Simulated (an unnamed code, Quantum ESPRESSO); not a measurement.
# The work function of Ir(110), 7 layers, level by level, part 2 of 6

Aim: the work function of each face of Ir(110), 7 layers, and how it moves with functional, pseudopotentials and boundary condition.

Quantum ESPRESSO 7.5; plane-wave DFT, PBE, GBRV ultrasoft pseudopotentials; cross-check by the unnamed code with PAW datasets.

So far. Step 2 (Relaxing the ions): The relaxation lowers the energy by 23 meV an atom. On the free atoms the largest force ends at 0.016 eV/Å.

### 3. SCF with pw.x

One self-consistent run gives the Fermi level and the density from which pp.x builds the potential.

File scf.in:

```
&control
  prefix = 'scf'
  outdir = './out'
  pseudo_dir = './pseudo'
  calculation = 'scf'
  tprnfor = .true.
/
&system
  ibrav = 0
  nat = 7
  ntyp = 1
  ecutwfc = 40
  ecutrho = 200
  occupations = 'smearing'
  smearing = 'mv'
  degauss = 0.02
/
&electrons
  conv_thr = 1e-07
  mixing_beta = 0.4
  electron_maxstep = 120
  mixing_mode = 'local-TF'
/
ATOMIC_SPECIES
  Ir  192.2170  ir_pbe_v1.2.uspp.F.UPF
CELL_PARAMETERS angstrom
  3.84000000000000 0.00000000000000 0.00000000000000
  0.00000000000000 2.71529003975634 0.00000000000000
  0.00000000000000 0.00000000000000 24.14587011926903
ATOMIC_POSITIONS crystal
  Ir  0.000000000000 0.000000000000 0.333992226400
  Ir  0.500000000000 0.500000000000 0.383929135600
  Ir  0.000000000000 0.000000000000 0.443773199600
  Ir  0.500000000000 0.500000000000 0.500000000000
  Ir  0.000000000000 0.000000000000 0.556226800400
  Ir  0.500000000000 0.500000000000 0.616070864400
  Ir  0.000000000000 0.000000000000 0.666007773600
K_POINTS automatic
  8 10 1 0 0 0
```

On the command line:

```sh
$ OMP_NUM_THREADS=1 mpirun -n 8 pw.x -nk 4 -in scf.in > scf.out
```

The log of the run:

```text
[banner, memory and clock lines left out]
Program PWSCF v.7.5 starts
[citation notice left out]

[...]
Message from routine setup:
[...]
bravais-lattice index     =            0
     lattice parameter (alat)  =       7.2565  a.u.
     unit-cell volume          =    1698.9747 (a.u.)^3
     number of atoms/cell      =            7
     number of atomic types    =            1
     number of electrons       =       105.00
     number of Kohn-Sham states=           64
     kinetic-energy cutoff     =      40.0000  Ry
     charge density cutoff     =     200.0000  Ry
     scf convergence threshold =      1.0E-07
     mixing beta               =       0.4000
     number of iterations used =            8  local-TF  mixing
     Exchange-correlation= SLA  PW   PBE  PBE
                           (   1   4   3   4   0   0   0)

[...]
PseudoPot. # 1 for Ir read from file:
     ./pseudo/ir_pbe_v1.2.uspp.F.UPF
     Pseudo is Ultrasoft + core correction, Zval = 15.0
     Generated by new atomic code, or converted to UPF format
     Using radial grid of  983 points,  7 beta functions with:
                l(1) =   0
                l(2) =   0
                l(3) =   1
                l(4) =   1
                l(5) =   1
                l(6) =   2
                l(7) =   2
     Q(r) pseudized with  8 coefficients,  rinner =    1.400   1.400   1.400
                                                       1.400   1.400

     atomic species   valence    mass     pseudopotential
     Ir               15.00   192.21700     Ir( 1.00)

      8 Sym. Ops., with inversion, found

[...]
number of k points=    30  Marzari-Vanderbilt smearing, width (Ry)=  0.0200
[...]
Dense  grid:    81135 G-vectors     FFT dimensions: (  36,  24, 216)

     Smooth grid:    58083 G-vectors     FFT dimensions: (  30,  24, 192)

     Initial potential from superposition of free atoms

     starting charge     101.4998, renormalised to     105.0000

     negative rho (up, down):  2.554E+00 0.000E+00
     Starting wfcs are   84 randomized atomic wfcs

     Self-consistent Calculation

     iteration #  1     ecut=    40.00 Ry     beta= 0.40
     Davidson diagonalization with overlap
     ethr =  1.00E-02,  avg # of iterations =  5.0

     negative rho (up, down):  2.277E+00 0.000E+00

     total energy              =   -1272.49662582 Ry
     estimated scf accuracy    <      15.59590580 Ry

     iteration #  2     ecut=    40.00 Ry     beta= 0.40
[...]
negative rho (up, down):  2.111E+00 0.000E+00

[...]
total energy              =   -1272.05249007 Ry
     estimated scf accuracy    <       2.65229778 Ry

     iteration #  3     ecut=    40.00 Ry     beta= 0.40
[...]
negative rho (up, down):  2.081E+00 0.000E+00

[...]
total energy              =   -1272.13529954 Ry
     estimated scf accuracy    <       0.30019050 Ry

     iteration #  4     ecut=    40.00 Ry     beta= 0.40
[...]
negative rho (up, down):  2.095E+00 0.000E+00

[...]
total energy              =   -1272.17718787 Ry
     estimated scf accuracy    <       0.02872690 Ry

     iteration #  5     ecut=    40.00 Ry     beta= 0.40
[...]
negative rho (up, down):  2.139E+00 0.000E+00

[...]
total energy              =   -1272.17802427 Ry
     estimated scf accuracy    <       0.00654908 Ry

     iteration #  6     ecut=    40.00 Ry     beta= 0.40
[...]
negative rho (up, down):  2.161E+00 0.000E+00

[...]
total energy              =   -1272.17809340 Ry
     estimated scf accuracy    <       0.00066322 Ry

[...]
iteration # 11     ecut=    40.00 Ry     beta= 0.40
[...]
negative rho (up, down):  2.158E+00 0.000E+00

[...]
total energy              =   -1272.17793200 Ry
     estimated scf accuracy    <       0.00000867 Ry

     iteration # 12     ecut=    40.00 Ry     beta= 0.40
[...]
negative rho (up, down):  2.157E+00 0.000E+00

[...]
total energy              =   -1272.17792849 Ry
     estimated scf accuracy    <       0.00000254 Ry

     iteration # 13     ecut=    40.00 Ry     beta= 0.40
[...]
negative rho (up, down):  2.157E+00 0.000E+00

[...]
total energy              =   -1272.17792878 Ry
     estimated scf accuracy    <       0.00000020 Ry

     iteration # 14     ecut=    40.00 Ry     beta= 0.40
[...]
negative rho (up, down):  2.157E+00 0.000E+00

[...]
End of self-consistent calculation

          k = 0.0000 0.0000 0.0000 (  7239 PWs)   bands (ev):

   -43.1862 -43.1198 -43.0589 -42.9627 -42.9336 -42.8561 -42.7785 -42.7499
   -42.7478 -42.7391 -42.6828 -42.6263 -42.5864 -42.5385 -42.5280 -42.1502
   -42.1501 -42.1153 -42.1063 -42.0830 -42.0830  -3.6235  -2.3422  -0.7577
    -0.6118  -0.0539   0.0105   0.6549   0.6952   1.4606   1.9593   2.2724
     2.3358   2.6343   2.6363   3.0756   3.1887   3.2157   3.6574   3.6985
     3.7269   3.8128   4.3953   4.5478   4.7862   5.0432   5.2244   5.3974
     5.5636   5.5766   5.7151   5.8959   6.2154   6.6713   7.0929   7.1076
     7.2967   7.3963   7.8991   8.2134   8.9321  10.0125  11.1170  11.2643

          k = 0.0000 0.1414 0.0000 (  7263 PWs)   bands (ev):

   -43.1675 -43.1051 -43.0639 -42.9529 -42.9380 -42.8619 -42.8179 -42.7682
   -42.7493 -42.7473 -42.7130 -42.6404 -42.6040 -42.5702 -42.5483 -42.1541
   -42.1540 -42.1221 -42.1217 -42.1093 -42.1014  -3.3327  -2.0749  -0.5482
    -0.3396   0.1768   0.2218   0.8479   0.9918   1.6408   1.6889   1.9423
     2.2115   2.3643   2.3693   2.6503   3.2183   3.2764   3.4124   3.6300
     3.9636   3.9736   4.4132   4.6135   4.7554   4.9679   5.2235   5.2950
     5.5268   5.6889   6.0224   6.0536   6.2187   6.7150   6.7381   7.0983
     7.2072   7.4140   7.5600   8.1614   9.0763  11.2955  11.3934  11.4772

[...]
the Fermi energy is     6.7300 ev

!    total energy              =   -1272.17792892 Ry
     estimated scf accuracy    <       0.00000006 Ry
     smearing contrib. (-TS)   =      -0.00088989 Ry
     internal energy E=F+TS    =   -1272.17703903 Ry

     The total energy is F=E-TS. E is the sum of the following terms:
     one-electron contribution =  -10488.56523902 Ry
     hartree contribution      =    5274.67852432 Ry
     xc contribution           =    -352.52810611 Ry
     ewald contribution        =    4294.23778178 Ry

     convergence has been achieved in  14 iterations

     negative rho (up, down):  2.157E+00 0.000E+00

     Forces acting on atoms (cartesian axes, Ry/au):

     atom    1 type  1   force =     0.00000000    0.00000000   -0.00059146
     atom    2 type  1   force =     0.00000000    0.00000000   -0.00057358
     atom    3 type  1   force =     0.00000000    0.00000000    0.01405894
     atom    4 type  1   force =     0.00000000    0.00000000    0.00000000
     atom    5 type  1   force =     0.00000000    0.00000000   -0.01405894
     atom    6 type  1   force =     0.00000000    0.00000000    0.00057358
     atom    7 type  1   force =     0.00000000    0.00000000    0.00059146

     Total force =     0.019916     Total SCF correction =     0.001018

[...]
```

Numbers from this step:

- Fermi energy: 6.73 eV

The run needed 14 iterations to bring the estimated error under 1e-07 Ry; the largest force on any atom, held or free, is 0.36 eV/Å.

### 4. Potential by pp.x

The vacuum level is read from the electrostatic potential (plot_num = 11), averaged over planes.

File pot.in:

```
&inputpp
  prefix = 'scf'
  outdir = './out'
  filplot = 'pot.dat'
  plot_num = 11
/
```

On the command line:

```sh
$ OMP_NUM_THREADS=1 mpirun -n 8 pp.x -in pot.in > pot.out
```

The log of the run:

```text
[banner, memory and clock lines left out]
Program POST-PROC v.7.5 starts

          URL

     ./out/scf.save/

     IMPORTANT: XC functional enforced from input :
     Exchange-correlation= PBE
                           (   1   4   3   4   0   0   0)
     Any further DFT definition will be discarded
     Please, verify this is what you really want

     negative rho (up, down):  2.157E+00 0.000E+00

     Calling punch_plot, plot_num =  11
     Writing data to file  pot.dat
     Message from routine chdens:
     namelist plot not found or invalid, exiting
```

Read from the output:

| Property | Result |
| --- | --- |
| work function of the upper face | 5.000 eV |
| slope of the potential above | 1.57e-4 eV/Å |
| upper vacuum line continued to the top atoms, over the Fermi level | 5.000 eV |
| work function of the lower face | 5.000 eV |
| slope of the potential below | -1.24e-4 eV/Å |
| lower vacuum line continued to the bottom atoms, over the Fermi level | 5.000 eV |

The potential energy, planar mean oscillates, so the rows of the table below give means over windows of 1.34 Å about each position, cut where the curve ends. Its maxima inside the range that stand out by 2 % of the span (Å: eV): 8.6: -14.5, 9.9: -9.51, 11.4: -11.3, 12.7: -11.3, 14.2: -9.51, 15.5: -14.5. Its minima: 8.2: -16.1, 9.2: -16.8, 10.7: -16.2, 12.1: -16.4, 13.4: -16.2, 15.0: -16.8, 16.0: -16.1.

Electrostatic potential energy of an electron; zero at the Fermi level. Table of potential energy, planar mean by z; means over each step:

z (Å), potential energy, planar mean (eV) and a bar from the least value:
```
     0.67        5.0 ##############################
     2.01        5.0 ##############################
     3.35        5.0 ##############################
     4.69        5.0 ##############################
     6.03        4.7 ##############################
     7.37       -4.5 ################
     8.71      -15.7 
    10.05      -13.0 ####
    11.39      -14.0 ##
    12.73      -14.0 ##
    14.07      -13.0 ####
    15.41      -15.7 
    16.75       -4.9 ################
    18.09        4.6 #############################
    19.43        5.0 ##############################
    20.77        5.0 ##############################
    22.11        5.0 ##############################
    23.45        5.0 ##############################
```

Electrostatic potential energy in the ca plane at fractional y = 0.000, with atoms of Ir within 0.2 Å of it. With pseudopotentials it is smooth inside the atoms' cores, unlike the true potential.

Ten even steps from '0' (-86 eV) to '9' (5 eV), each cell a mean:
```
99999851005887200389840016886100589999999999
99999985357998644789974358998545799999999999
99999998889999888999998889999888999999999999
99999999999999999999999999999999999999999999
99999999999999999999999999999999999999999999
99999999999999999999999999999999999999999999
99999999999999999999999999999999999999999999
99999987678998766899987678998767899999999999
99999962126897311589852137997212689999999999
99999840004886100279830005885000489999999999
```
Columns run along c (16.0 Å, from fractional 0.21 to 0.87 of the cell; values clipped at the 3rd and 97th percentile), rows up along a (3.8 Å). Atoms in or near the plane, at fractional coordinates: Ir at (0.33, 0.00), Ir at (0.44, 0.00), Ir at (0.56, 0.00), Ir at (0.67, 0.00).

The vacuum is flat to 0.2 meV/Å, so its level is well defined. Inside the slab the curve depends on the local part of the pseudopotentials; only the vacuum level has a meaning of its own.

### 5. Macroscopic average

average.x takes the planar mean and smooths it over a window of one repeat.

File avg.in:

```
1
pot.dat
1.0
711
3
2.5655772620
```

On the command line:

```sh
$ OMP_NUM_THREADS=1 average.x < avg.in > avg.out
```

The log of the run:

```text
[banner, memory and clock lines left out]
Program AVERAGE v.7.5 starts

          URL

     Reading header from file  pot.dat
     Reading data from file  pot.dat
     Output written to file avg.dat

[...]
```

Read from the output:

| Property | Result |
| --- | --- |
| average.x's running mean inside the slab, on the run's own zero | -7.069 eV |
| mean potential by an exact Fourier window inside the slab, on the run's own zero | -7.073 eV |

The potential energy (planar mean) oscillates, so the rows of the table below give means over windows of 1.36 Å about each position, cut where the curve ends. Its maxima inside the range that stand out by 2 % of the span (Å: eV): 8.6: -14.5, 10.0: -9.41, 11.4: -11.3, 12.7: -11.3, 14.1: -9.42, 15.5: -14.5. Its minima: 8.2: -16.1, 9.2: -16.8, 10.8: -16.2, 12.1: -16.4, 13.4: -16.2, 14.9: -16.8, 16.0: -16.1.

Electrostatic potential energy of an electron; zero at the Fermi level; window 1.3576 Å. Potential energy against z; means over each step:

```
z (Å)  planar mean (eV)  running mean (eV)
 0.68              5.00               5.00
 2.04              5.00               5.00
 3.40              5.00               5.00
 4.76              4.99               4.98
 6.12              4.57               4.30
 7.48             -6.11              -5.96
 8.84             -15.6              -15.0
10.20             -13.1              -13.3
11.56             -14.1              -14.1
12.92             -14.0              -14.0
14.28             -13.1              -13.5
15.64             -15.4              -14.6
17.00             -1.42              -2.10
18.36              4.82               4.72
19.72              5.00               4.99
21.08              5.00               5.00
22.44              5.00               5.00
23.80              5.00               5.00
```

Where the running mean is not flat inside, average.x's window, rounded to the grid, doesn't match the spacings there.

### 6. Valence density

The density shows how far the electrons spill into the vacuum.

File rho.in:

```
&inputpp
  prefix = 'scf'
  outdir = './out'
  filplot = 'rho.dat'
  plot_num = 0
/
```

On the command line:

```sh
$ OMP_NUM_THREADS=1 mpirun -n 8 pp.x -in rho.in > rho.out
```

The log of the run:

```text
[banner, memory and clock lines left out]
Program POST-PROC v.7.5 starts

          URL

     ./out/scf.save/

     IMPORTANT: XC functional enforced from input :
     Exchange-correlation= PBE
                           (   1   4   3   4   0   0   0)
     Any further DFT definition will be discarded
     Please, verify this is what you really want

     negative rho (up, down):  2.157E+00 0.000E+00

     Calling punch_plot, plot_num =   0
     Writing data to file  rho.dat
     Message from routine chdens:
     namelist plot not found or invalid, exiting
```

Read from the output:

```
electrons by integration : 105.0 e
```

The valence density, planar mean oscillates, so the rows of the table below give means over windows of 0.56 Å about each position, cut where the curve ends. Its maxima inside the range that stand out by 2 % of the span (Å: e/Å³): 7.83: 1.10, 8.38: 1.26, 8.94: 1.26, 9.50: 1.18, 10.40: 1.17, 10.96: 1.20, 11.85: 1.19, 12.30: 1.19, 13.19: 1.20, 13.75: 1.17, 14.64: 1.18, 15.20: 1.26, 15.76: 1.26, 16.32: 1.10. Its minima: 8.05: 1.02, 8.72: 1.09, 9.28: 1.07, 9.95: 0.731, 10.73: 1.04, 11.40: 0.829, 12.07: 1.05, 12.74: 0.829, 13.41: 1.04, 14.20: 0.731, 14.87: 1.07, 15.43: 1.09, 16.10: 1.02.

Mean over planes. Valence density, planar mean against z; means over each step:

```
z (Å)  valence density, planar mean (e/Å³)
 4.20                               6.9e-5
 4.76                               3.0e-4
 5.32                              0.00132
 5.88                              0.00594
 6.44                               0.0275
 7.00                                0.141
 7.56                                0.732
 8.12                                 1.11
 8.68                                 1.16
 9.24                                 1.15
 9.80                                0.919
10.36                                 1.04
10.92                                 1.11
11.48                                0.961
12.04                                 1.13
12.60                                0.989
13.16                                 1.10
13.72                                 1.07
14.28                                0.877
14.84                                 1.14
15.40                                 1.16
15.96                                 1.13
16.52                                0.818
17.08                                0.174
17.64                               0.0332
18.20                              0.00713
18.76                              0.00158
19.32                               3.6e-4
19.88                               8.2e-5
```

Valence density in the ca plane at fractional y = 0.000, with atoms of Ir within 0.2 Å of it. It is the smooth field of the valence electrons, not physical close to the nuclei.

Values in units of 1e0 e/Å³, 6 rows by 16 columns, each cell a mean:
```
0.0 0.1 2.6 3.4 0.6 3.7 2.2 1.2 4.3 1.0 2.7 3.3 0.2 0.0 0.0 0.0
0.0 0.0 0.4 0.6 0.3 0.6 0.5 0.4 0.7 0.4 0.5 0.5 0.1 0.0 0.0 0.0
0.0 0.0 0.1 0.3 0.4 0.2 0.3 0.3 0.2 0.3 0.3 0.1 0.0 0.0 0.0 0.0
0.0 0.0 0.1 0.3 0.4 0.3 0.3 0.3 0.3 0.3 0.3 0.2 0.0 0.0 0.0 0.0
0.0 0.0 0.8 1.3 0.4 1.4 0.8 0.5 1.6 0.5 0.9 1.2 0.1 0.0 0.0 0.0
0.0 0.1 2.7 2.2 0.7 2.2 2.7 1.6 2.6 1.3 2.9 2.1 0.3 0.0 0.0 0.0
```
Columns run along c (16.0 Å, from fractional 0.21 to 0.87 of the cell), rows up along a (3.8 Å). Atoms in or near the plane, at fractional coordinates: Ir at (0.33, 0.00), Ir at (0.44, 0.00), Ir at (0.56, 0.00), Ir at (0.67, 0.00).

The density integrates to 105.000 electrons, as the 105 of the input ask.

(Part 2 of 6 ends here.)

[Logs are printed without paths, hosts, clocks, repeated set-up lines and the standing remarks that a program may print on its own settings, such as how far it seeks lower states.]

[Hosts, paths, dates, database ids (printed as entryN), source tags and the programs' standing remarks are cut or masked in the printed files.]

[Maps of the electrostatic potential energy from the unnamed code leave out the sawtooth potential of an applied field or a dipole correction, so their vacuum need not be flat; planar profiles and work functions include it.]
